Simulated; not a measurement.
## Current across vacuum gaps: Nb(100) / 4.75 Å vacuum / Nb(100) and others

Aim: how fast does the conductance fall with the vacuum gap, starting from Nb(100) / 4.75 Å vacuum / Nb(100)?

Calculated with an electronic-structure code; plane-wave DFT, PBE, PAW files; density and current solved under bias between two reservoirs (Landauer), atoms on ideal sites; PAW set soft_1.

## 1. The starting structure

The cell holds 30 atoms: 30 Nb. Cell: a = 3.306 Å, b = 3.306 Å, c = 65.038 Å, α = 90.0°, β = 90.0°, γ = 90.0°. It derives from Nb. Regions: left lead, 15 atoms (15 Nb); right lead, 15 atoms (15 Nb). Vacuum lies along c.

## 2. Gap of 4.75 Å

The density is solved on a 6×6 mesh with one point along the slab's normal, since vacuum closes the cell; the transmission takes a finer 14×14 mesh, because tunnelling weighs small parts of the zone. The current is taken at 300 K, and the energy step of 0.036 eV resolves that Fermi function; the density is filled with the wider smearing of 0.1 eV, which the coarser mesh needs. The outer part of each lead acts as a reservoir.

input.yaml reads:

```yaml
crystal:
  lattice:
    - [3.3063, 0.0, 0.0]
    - [0.0, 3.3063, 0.0]
    - [0.0, 0.0, 65.0382]
  atoms:
    - { symbol: Nb, position: [0.0, 0.0, 0.1076290549] }
    - { symbol: Nb, position: [0.5, 0.5, 0.1330471938] }
    - { symbol: Nb, position: [0.0, 0.0, 0.1584653327] }
    - { symbol: Nb, position: [0.5, 0.5, 0.1838834716] }
    - { symbol: Nb, position: [0.0, 0.0, 0.2093016104] }
    - { symbol: Nb, position: [0.5, 0.5, 0.2347197493] }
    - { symbol: Nb, position: [0.0, 0.0, 0.2601378882] }
    - { symbol: Nb, position: [0.5, 0.5, 0.2855560271] }
    - { symbol: Nb, position: [0.0, 0.0, 0.310974166] }
    - { symbol: Nb, position: [0.5, 0.5, 0.3363923048] }
    - { symbol: Nb, position: [0.0, 0.0, 0.3618104437] }
    - { symbol: Nb, position: [0.5, 0.5, 0.3872285826] }
    - { symbol: Nb, position: [0.0, 0.0, 0.4126467215] }
    - { symbol: Nb, position: [0.5, 0.5, 0.4380648603] }
    - { symbol: Nb, position: [0.0, 0.0, 0.4634829992] }
    - { symbol: Nb, position: [0.0, 0.0, 0.5365170008] }
    - { symbol: Nb, position: [0.5, 0.5, 0.5619351397] }
    - { symbol: Nb, position: [0.0, 0.0, 0.5873532785] }
    - { symbol: Nb, position: [0.5, 0.5, 0.6127714174] }
    - { symbol: Nb, position: [0.0, 0.0, 0.6381895563] }
    - { symbol: Nb, position: [0.5, 0.5, 0.6636076952] }
    - { symbol: Nb, position: [0.0, 0.0, 0.689025834] }
    - { symbol: Nb, position: [0.5, 0.5, 0.7144439729] }
    - { symbol: Nb, position: [0.0, 0.0, 0.7398621118] }
    - { symbol: Nb, position: [0.5, 0.5, 0.7652802507] }
    - { symbol: Nb, position: [0.0, 0.0, 0.7906983896] }
    - { symbol: Nb, position: [0.5, 0.5, 0.8161165284] }
    - { symbol: Nb, position: [0.0, 0.0, 0.8415346673] }
    - { symbol: Nb, position: [0.5, 0.5, 0.8669528062] }
    - { symbol: Nb, position: [0.0, 0.0, 0.8923709451] }
kpoints:
  mp_grid: { grid: [6, 6, 1] }
hamiltonian:
  xc: pbe
  pseudopotentials: { kind: paw, paw: { folder: soft_1 } }
scf:
  occupations: { method: fermi_dirac, width: 0.1 }
  max_iter: 80
output:
  current_voltage:
    leads: [[6, 8], [21, 23]]
    bias: [0.6]
    kmesh: [14, 14]
    de: 0.036
    electrode_ends: [14, 15]
  write_potential: true
  write_density: true
  volumetric_format: npy
  elf: true
```

On the command line:

```
$ dft run input.yaml --threads 4 --pin off --max-ram 15360MiB --backend cpu --events-out ev --progress --plain --runs-dir out
```

Numbers of over 12 decimals in the logs are rounded to 6 here.

The log of the run:

```text
Engine: dft, aarch64-unknown-linux-gnu
Pseudopotentials: kind: paw
Pseudopotential: Nb, paw, valence charge 13, recommended cutoff 420 eV (normal), soft_1/Nb.paw
Functional definition: PBE
  parameter kappa = 0.804
  parameter beta = 0.066725
  exchange = pbe_x(kappa = kappa, mu = beta*pi^2/3)
  correlation = pbe_c(beta = beta)
Crystal: 30 atoms, lattice volume = 710.973 Å³
Basis set: ecut = 420 eV, 14049 PW (Γ)
Bands: 234, of which v1, the nominal top of the filled ones, is band 195 counted from 1 (194 counted from 0)
Symmetry: 16 space group operations
Space group: P4/mmm (ITA 123), of the structure as read, at distance tolerance 8.9e-5 Å
k-points: 10 of 36
Non-local potential: Nb, projectors of the file, l = 0: 3, l = 1: 2, l = 2: 2, l = 3: 1
PAW form: soft (Blöchl's): semilocal exchange-correlation on the pseudo side does not see the compensation charge
PAW one-centre angular grid: Nb, 590 points (default); XC on 64 Gauss nodes
Initial density: superposition of atomic densities (neutral atoms: chi_scale 0, normalization atom)
Initial wavefunctions: pseudopotential atomic-orbital guess
Functional: x = pbe(κ = 0.804, μ = 0.219515), c = pbe(β = 0.066725)
SCF iter   1: F=—  HF=-136589.624140 eV  |F-HF|=—  |Δ(HF+E_count)|=         —  Δρ=7.92e-2  dr2=8.05e2  ethr=3.10e-3  ⟨swp⟩=7.7  Hψ=10446  notcnv=0
preconditioner: auto → LDOS  [metal: Δε(μ)=0.001 eV  Ē_g=3.873 eV  σ=0.100 eV  W_gap=0.00  n_scr=182 (ndim 8)  ℏωp=17.1 eV  f_vac=0.187  D(μ)=29.22/eV (n_scr^D=256)  β→1.0]
SCF iter   2: F=—  HF=-136583.625437 eV  |F-HF|=—  |Δ(HF+E_count)|=    6.00e0  Δρ=9.06e-2  dr2=2.22e3  ethr=3.10e-3  ⟨swp⟩=13.5  Hψ=15257  notcnv=0  defer=51  recentre
SCF iter   3: F=—  HF=-136569.532958 eV  |F-HF|=—  |Δ(HF+E_count)|=    1.41e1  Δρ=4.21e-2  dr2=3.17e2  ethr=3.10e-3  ⟨swp⟩=9.0  Hψ=9640  notcnv=0  defer=15
SCF iter   4: F=—  HF=-136563.787255 eV  |F-HF|=—  |Δ(HF+E_count)|=    5.75e0  Δρ=7.14e-3  dr2=1.81e1  ethr=3.10e-3  ⟨swp⟩=6.9  Hψ=6132  notcnv=0  defer=24
SCF iter   5: F=—  HF=-136563.549820 eV  |F-HF|=—  |Δ(HF+E_count)|=   2.37e-1  Δρ=3.09e-3  dr2=1.43e0  ethr=3.10e-3  ⟨swp⟩=3.0  Hψ=2732  notcnv=0  defer=9
SCF iter   6: F=—  HF=-136563.508689 eV  |F-HF|=—  |Δ(HF+E_count)|=   4.11e-2  Δρ=1.31e-3  dr2=8.21e-1  ethr=3.66e-4  ⟨swp⟩=4.7  Hψ=4331  notcnv=0  defer=10
SCF iter   7: F=—  HF=-136563.505796 eV  |F-HF|=—  |Δ(HF+E_count)|=   2.89e-3  Δρ=8.47e-4  dr2=3.33e-1  ethr=2.11e-4  ⟨swp⟩=1.6  Hψ=2544  notcnv=0  defer=9
SCF iter   8: F=—  HF=-136563.500899 eV  |F-HF|=—  |Δ(HF+E_count)|=   4.90e-3  Δρ=2.81e-4  dr2=2.32e-2  ethr=8.53e-5  ⟨swp⟩=1.9  Hψ=2570  notcnv=0  defer=9
SCF iter   9: F=—  HF=-136563.500458 eV  |F-HF|=—  |Δ(HF+E_count)|=   4.40e-4  Δρ=6.12e-5  dr2=8.72e-4  ethr=5.96e-6  ⟨swp⟩=2.1  Hψ=3048  notcnv=0  defer=9
SCF iter  10: F=—  HF=-136563.500586 eV  |F-HF|=—  |Δ(HF+E_count)|=   1.27e-4  Δρ=4.26e-5  dr2=3.08e-4  ethr=2.24e-7  ⟨swp⟩=3.6  Hψ=4143  notcnv=0  defer=10
SCF iter  11: F=—  HF=-136563.500580 eV  |F-HF|=—  |Δ(HF+E_count)|=   6.06e-6  Δρ=1.54e-5  dr2=2.93e-5  ethr=7.89e-8  ⟨swp⟩=1.9  Hψ=2543  notcnv=0  defer=10
SCF iter  12: F=—  HF=-136563.501009 eV  |F-HF|=—  |Δ(HF+E_count)|=   4.29e-4  Δρ=3.98e-6  dr2=1.04e-6  ethr=7.52e-9  ⟨swp⟩=2.1  Hψ=3268  notcnv=0  defer=10
SCF iter  13: F=-136563.501009 eV  HF=-136563.501009 eV  |F-HF|=3.65e-8  |Δ(HF+E_count)|=   1.01e-7  Δρ=1.86e-6  dr2=5.00e-8  ethr=2.56e-11  ⟨swp⟩=31.7  Hψ=11957  notcnv=0
the search or the solves at the SCF's close seem to have found levels that the self-consistency loop had missed (the run counts 2). By its estimate they hold under 1e-12 electrons; where the run keeps them, the occupations were computed again with them
SCF 1 converged in 13 iterations: F = -136563.501009 eV  dr2 = 5.00e-8
  greatest PAW one-centre occupation: 0.998 electrons in one spin orbital (limit 2), on the Nb atom at site 16 (counted from 0), in its partial waves of l = 0
bias +0 V, iteration  1: dr2 2.07e-1 eV, mean Fermi level 12.8019 eV
bias +0 V, iteration  2: dr2 1.65e-3 eV, mean Fermi level 12.8017 eV
bias +0 V, iteration  3: dr2 2.91e-4 eV, mean Fermi level 12.8021 eV
bias +0 V, iteration  4: dr2 1.75e-5 eV, mean Fermi level 12.8023 eV
bias +0 V, iteration  5: dr2 1.66e-6 eV, mean Fermi level 12.8023 eV
bias +0 V, iteration  6: dr2 4.35e-8 eV, mean Fermi level 12.8024 eV
bias +0.6 V, iteration  1: dr2 1.93e3 eV, mean Fermi level 12.8198 eV
bias +0.6 V, iteration  2: dr2 8.98e1 eV, mean Fermi level 12.7931 eV
bias +0.6 V, iteration  3: dr2 4.51e0 eV, mean Fermi level 12.7993 eV
bias +0.6 V, iteration  4: dr2 9.44e-2 eV, mean Fermi level 12.7977 eV
bias +0.6 V, iteration  5: dr2 2.11e-3 eV, mean Fermi level 12.7978 eV
bias +0.6 V, iteration  6: dr2 2.14e-4 eV, mean Fermi level 12.7972 eV
bias +0.6 V, iteration  7: dr2 5.92e-5 eV, mean Fermi level 12.7969 eV
bias +0.6 V, iteration  8: dr2 3.15e-6 eV, mean Fermi level 12.7969 eV
bias +0.6 V, iteration  9: dr2 4.34e-7 eV, mean Fermi level 12.7968 eV
bias +0.6 V, iteration 10: dr2 6.84e-8 eV, mean Fermi level 12.7968 eV
transmission: 152 of 1512 steps passed
transmission: 304 of 1512 steps passed
[...]
transmission: 1548 of 1548 steps passed
WARN: The output density's exchange-correlation potential varies sharply where the density is thin. Do not read a vacuum level from v_tot or v_xc, or from such a field of the output density. On a cell that repeats whose density bears no net charge and no dipole along the vacuum's axis use v_es (v_loc + v_h of the components); under efield.dipole_correction with no amplitude use v_es + v_field, which holds any externa [...]
SCF converged after 13 iterations
Free energy (F): -136563.501009 eV
Harris-Foulkes:  -136563.501009 eV  (|F-HF|=3.65e-8)
Internal energy: -136562.185348 eV  (E = F + TS)
E sigma→0 (E₀):  -136562.843179 eV
Entropy (-TS):   -1.315661 eV (-43.855 meV/atom)
Fermi energy:    12.797373 eV
--- Per-component energies (eV) ---
  E_band       = -4006.656345
  E_kinetic    = 11174.156967
  E_local      = -419950.319748  (includes V_loc(G=0)·N_el)
  E_nonlocal   = 2853.083483
  E_hartree    = 205727.438516
  E_xc         = -4960.639398
  E_vxc        = -6004.426028  (∫ρ·V_xc dr)
  E_paw        = -92466.588950  (= ΣΔE_a)
  E_vpaw       = -3533.969088  (= ΣTr[D̂ρ^β])
  E_aug_tail   = 0.001217  (compensation charges beyond the density's cutoff)
  E_ewald      = 161060.682565
  E_smearing   = -1.315661  (= −TS)
  E_closure    = 0.000000  (closes the sum)
  Σ components = -136563.501009   (vs F -136563.501009, Δ=0.00e0)
--- Band table (eV; the first three rows and the last of 10) ---
  k-point 0: bands = [... 191 lower, 13.1260, 13.1260, 13.1560, 13.1560, 13.2212, 13.2212, 13.2235, 13.2235, ... 35 higher]
  k-point 1: bands = [... 191 lower, 12.8560, 12.8571, 12.9157, 12.9397, 13.0178, 13.0462, 13.0742, 13.1521, ... 35 higher]
  k-point 2: bands = [... 191 lower, 12.9361, 13.0043, 13.0056, 13.0098, 13.0398, 13.0483, 13.0566, 13.1504, ... 35 higher]
  k-point 9: bands = [... 191 lower, 12.9864, 13.0035, 13.0035, 13.5492, 13.5492, 13.5705, 13.5705, 14.1418, ... 35 higher]
--- Current–voltage curve ---
  leads      : [6, 8] from 7.00 to 30.14 and [21, 23] from 34.89 to 58.04 Å, reservoirs outside 21.73 and 43.31
  electrodes : end at 30.14 and 34.89 Å
  density    : 394 bands, filled at a thermal energy of 1.000e-1 eV; current at 300 K
  bias (V)   current (A)   every other point   every other energy   edges, levels   drop (V)   electrons moved   misfit (meV)   iterations
        +0      0.0000e0            0.0000e0             0.0000e0        0.0000e0     +0.000            0.00e0           55.7   6
      +0.6     1.0244e-5           8.3193e-6            1.0238e-5       5.2062e-8     +0.558           3.96e-3           68.6   10
  At 0 V the conductance is 2.4686e-5 S, 2.2582e14 S/m².
```

Elapsed: 17 min, on 4 threads of Arm Neoverse V1, shared host; peak memory 7.8 GiB; 58 min of CPU time.

This step gave:

```yaml
free_energy: -136563.5010 eV
energy_at_zero_smearing: -136562.8432 eV
fermi_energy: 12.80 eV
conductance_at_0_v: 2.26e14 S/m²
conductance_at_0_v_per_cell: 0.3186 G₀
current_at_0p6_v: 1.02e-5 A
voltage_drop_at_0p6_v: 0.5575 V
cell_area: 10.93 Å²
i_v_at_the_lowest_positive_bias_per_cell: 0.2204 G₀
```

Cell area 10.932 Å². Table of current through one cell, I by bias:

```csv
bias (V),"current through one cell, I (μA)"
0.000,0
0.600,10.2
```

Curves for up to five of the biases; the window between the two Fermi levels is ±V/2. The transmission per spin, zone mean by energy, zero at the mean Fermi level; read off at these points:

```csv
energy (eV),0 V,0.6 V
-0.576,-,0.135
-0.540,-,0.129
-0.504,-,0.122
-0.468,-,0.118
-0.432,-,0.141
-0.360,-,0.148
-0.324,-,0.173
-0.288,0.246,0.169
-0.252,0.265,0.162
-0.216,0.274,0.143
-0.180,0.270,0.176
-0.144,0.276,0.184
-0.108,0.285,0.189
-0.072,0.294,0.178
-0.036,0.301,0.208
0.000,0.310,0.273
0.036,0.337,0.306
0.072,0.366,0.325
0.108,0.415,0.284
0.144,0.380,0.299
0.180,0.379,0.238
0.216,0.396,0.216
0.252,0.369,0.207
0.288,0.373,0.215
0.324,-,0.210
0.360,-,0.217
0.432,-,0.226
0.468,-,0.218
0.504,-,0.207
0.540,-,0.191
0.576,-,0.174
```

Table of open channels of the leads at 0 V, zone mean by energy, zero at the Fermi level:

```
energy (eV)  channels left  channels right
     -0.288           3.34            3.34
     -0.252           3.38            3.38
     -0.216           3.18            3.18
     -0.180           3.06            3.06
     -0.144           2.89            2.89
     -0.108           2.87            2.87
     -0.072           2.85            2.85
     -0.036           2.83            2.83
      0.000           2.71            2.71
      0.036           2.57            2.57
      0.072           2.57            2.57
      0.108           2.48            2.48
      0.144           2.32            2.32
      0.180           2.16            2.16
      0.216           1.97            1.97
      0.252           1.93            1.93
      0.288           1.73            1.73
```

The Hartree potential energy less that at 0 V, planar mean, 0.6 V by z:

```csv
z (Å),"Hartree potential energy less that at 0 V, planar mean, 0.6 V (eV)"
2.5,0.156
5.0,0.292
7.5,0.294
10.0,0.294
12.5,0.293
15.0,0.290
17.5,0.281
20.0,0.273
22.5,0.272
25.0,0.274
27.5,0.255
30.0,0.231
32.5,0.0724
35.0,-0.161
37.5,-0.253
40.0,-0.294
42.5,-0.283
45.0,-0.291
47.5,-0.294
50.0,-0.300
52.5,-0.304
55.0,-0.305
57.5,-0.305
60.0,-0.304
62.5,-0.168
65.0,-0.00695
```

ELF in the ca plane at fractional y = 0.000, with atoms of Nb within 0.2 Å of it. It is the smooth field of the valence electrons, not physical close to the nuclei.

Ten even steps from '0' (0.00) to '9' (0.74), each cell a mean:
```
26968833425968833525977942534977961110000000
34788535633788635643788634653689731110000000
53333346653333346653333345664343211111000000
65433565565433565566433465566643222221000000
66544665566544565556544565457753322221000000
54322356654322356654322356665432212211000000
43565335643566435643466435663467521111000000
25999724534999834534999833644899951110000000
27836933426935932425945942535954972100000000
```
Columns run along c (16.0 Å, from fractional 0.72 to 0.97 of the cell), rows up along a (3.3 Å). Atoms in or near the plane, at fractional coordinates: Nb at (0.74, 0.00), Nb at (0.79, 0.00), Nb at (0.84, 0.00), Nb at (0.89, 0.00).

Electrostatic potential energy in the ca plane at fractional y = 0.000, with atoms of Nb within 0.2 Å of it. With pseudopotentials it is smooth inside the atoms' cores, unlike the true potential.

Values in eV, 5 rows by 16 columns, each cell a mean:
```
 -9 -41   5   5 -41  -9  12 -30 -26  13 -12 -40   5  15  16  17
 10   3  13  13   2  10  14   6   6  14  10   2  13  16  16  17
 14  13  14  14  13  14  14  14  14  14  14  12  15  16  16  17
  6  -9  12  11  -9   6  14  -3  -1  14   5  -9  11  16  16  17
-14 -49   3   3 -49 -14  11 -37 -34  12 -18 -48   3  15  16  17
```
Columns run along c (16.0 Å, from fractional 0.72 to 0.97 of the cell; values clipped at the 3rd and 97th percentile), rows up along a (3.3 Å). Atoms in or near the plane, at fractional coordinates: Nb at (0.74, 0.00), Nb at (0.79, 0.00), Nb at (0.84, 0.00), Nb at (0.89, 0.00).

Valence density in the ca plane at fractional y = 0.000, with atoms of Nb within 0.2 Å of it. It is the smooth field of the valence electrons, not physical close to the nuclei.

Values in e/Å³, 5 rows by 16 columns, each cell a mean:
```
1.3 3.6 0.5 0.5 3.7 1.3 0.2 2.7 2.4 0.2 1.5 3.5 0.3 0.0 0.0 0.0
0.3 0.5 0.2 0.2 0.5 0.3 0.2 0.4 0.4 0.2 0.3 0.5 0.1 0.0 0.0 0.0
0.2 0.2 0.2 0.2 0.2 0.2 0.2 0.2 0.2 0.2 0.2 0.2 0.1 0.0 0.0 0.0
0.5 1.1 0.3 0.3 1.1 0.5 0.2 0.8 0.8 0.2 0.5 1.1 0.1 0.0 0.0 0.0
1.6 4.3 0.6 0.6 4.4 1.6 0.3 3.3 3.0 0.2 1.9 4.2 0.4 0.0 0.0 0.0
```
Columns run along c (16.0 Å, from fractional 0.72 to 0.97 of the cell), rows up along a (3.3 Å). Atoms in or near the plane, at fractional coordinates: Nb at (0.74, 0.00), Nb at (0.79, 0.00), Nb at (0.84, 0.00), Nb at (0.89, 0.00).

I/V at 0.6 V is 0.2204 G0 per cell. The conductance at 0 V is 1.4 times that: the 0 V transmission averaged over ±0.3 eV is 0.33; the step from there to 0.22 is the change of the transmission under bias.

By hand: at 0.6 V the transmission averages 0.222 per spin between −V/2 and V/2, so I ≈ G0 T V = 7.748×10⁻⁵ S × 0.222 × 0.6 V = 1.0e-5 A, against 1.0e-5 A from the program's sum.

## 3. Gap of 6.5 Å, plane to plane

The gap changes to 6.5 Å.

The cell differs from the one that the last finished run ended in (c 65.038 → 66.788 Å).

input.yaml reads:

```yaml
crystal:
  lattice:
    - [3.3063, 0.0, 0.0]
    - [0.0, 3.3063, 0.0]
    - [0.0, 0.0, 66.7882]
  atoms:
    - { symbol: Nb, position: [0.0, 0.0, 0.1048089333] }
    - { symbol: Nb, position: [0.5, 0.5, 0.1295610602] }
    - { symbol: Nb, position: [0.0, 0.0, 0.1543131871] }
    - { symbol: Nb, position: [0.5, 0.5, 0.1790653139] }
    - { symbol: Nb, position: [0.0, 0.0, 0.2038174408] }
    - { symbol: Nb, position: [0.5, 0.5, 0.2285695677] }
    - { symbol: Nb, position: [0.0, 0.0, 0.2533216946] }
    - { symbol: Nb, position: [0.5, 0.5, 0.2780738214] }
    - { symbol: Nb, position: [0.0, 0.0, 0.3028259483] }
    - { symbol: Nb, position: [0.5, 0.5, 0.3275780752] }
    - { symbol: Nb, position: [0.0, 0.0, 0.352330202] }
    - { symbol: Nb, position: [0.5, 0.5, 0.3770823289] }
    - { symbol: Nb, position: [0.0, 0.0, 0.4018344558] }
    - { symbol: Nb, position: [0.5, 0.5, 0.4265865827] }
    - { symbol: Nb, position: [0.0, 0.0, 0.4513387095] }
    - { symbol: Nb, position: [0.0, 0.0, 0.5486612905] }
    - { symbol: Nb, position: [0.5, 0.5, 0.5734134173] }
    - { symbol: Nb, position: [0.0, 0.0, 0.5981655442] }
    - { symbol: Nb, position: [0.5, 0.5, 0.6229176711] }
    - { symbol: Nb, position: [0.0, 0.0, 0.647669798] }
    - { symbol: Nb, position: [0.5, 0.5, 0.6724219248] }
    - { symbol: Nb, position: [0.0, 0.0, 0.6971740517] }
    - { symbol: Nb, position: [0.5, 0.5, 0.7219261786] }
    - { symbol: Nb, position: [0.0, 0.0, 0.7466783054] }
    - { symbol: Nb, position: [0.5, 0.5, 0.7714304323] }
    - { symbol: Nb, position: [0.0, 0.0, 0.7961825592] }
    - { symbol: Nb, position: [0.5, 0.5, 0.8209346861] }
    - { symbol: Nb, position: [0.0, 0.0, 0.8456868129] }
    - { symbol: Nb, position: [0.5, 0.5, 0.8704389398] }
    - { symbol: Nb, position: [0.0, 0.0, 0.8951910667] }
kpoints:
  mp_grid: { grid: [6, 6, 1] }
hamiltonian:
  xc: pbe
  pseudopotentials: { kind: paw, paw: { folder: soft_1 } }
scf:
  occupations: { method: fermi_dirac, width: 0.1 }
  max_iter: 80
output:
  current_voltage:
    leads: [[6, 8], [21, 23]]
    bias: [0.6]
    kmesh: [14, 14]
    de: 0.036
    electrode_ends: [14, 15]
  write_potential: true
  write_density: true
  volumetric_format: npy
```

The log of the run:

```text
[...]
Crystal: 30 atoms, lattice volume = 730.103 Å³
Basis set: ecut = 420 eV, 14399 PW (Γ)
Bands: 234, of which v1, the nominal top of the filled ones, is band 195 counted from 1 (194 counted from 0)
Symmetry: 16 space group operations
[...]
k-points: 10 of 36
[...]
k-point 2: bands = [... 191 lower, 12.5099, 12.5825, 12.5825, 12.5978, 12.6068, 12.6221, 12.6231, 12.7304, ... 35 higher]
  k-point 9: bands = [... 191 lower, 12.5703, 12.5717, 12.5717, 13.1346, 13.1346, 13.1365, 13.1365, 13.7295, ... 35 higher]
--- Current–voltage curve ---
[...]
electrodes : end at 30.14 and 36.64 Å
  density    : 402 bands, filled at a thermal energy of 1.000e-1 eV; current at 300 K
[...]
At 0 V the conductance is 5.8745e-6 S, 5.3739e13 S/m².
[key lines of the parts left out:]
SCF converged after 13 iterations
Free energy (F): -136563.290987 eV
Fermi energy:    12.374665 eV
```

Run time: 16 min. Hardware: 4 threads; peak memory 7.6 GiB.

Numbers from this step:

```
free energy                               : -136563.2910 eV
energy at zero smearing                   : -136562.6340 eV
Fermi energy                              : 12.37 eV
conductance at 0 V                        : 5.37e13 S/m²
conductance at 0 V per cell               : 0.07582 G₀
current at 0.6 V                          : 1.98e-6 A
voltage drop at 0.6 V                     : 0.5920 V
I/V at the lowest positive bias, per cell : 0.04264 G₀
```

Cell area 10.932 Å². Table of current through one cell, I by bias:

```
bias (V)  current through one cell, I (μA)
   0.000                                 0
   0.600                              1.98
```

I/V at 0.6 V is 0.04264 G0 per cell, against 0.2204 at 4.75 Å. The conductance at 0 V is 1.8 times that: the 0 V transmission averaged over ±0.3 eV is 0.076; the step from there to 0.043 is the change of the transmission under bias.

(Part 1 of 2 ends here.)

[Logs are printed without paths, hosts, clocks, repeated set-up lines and the standing remarks that a program may print on its own settings, such as how far it seeks lower states.]

[Hosts, paths, dates, database ids (printed as entryN), source tags and the programs' standing remarks are cut or masked in the printed files.]
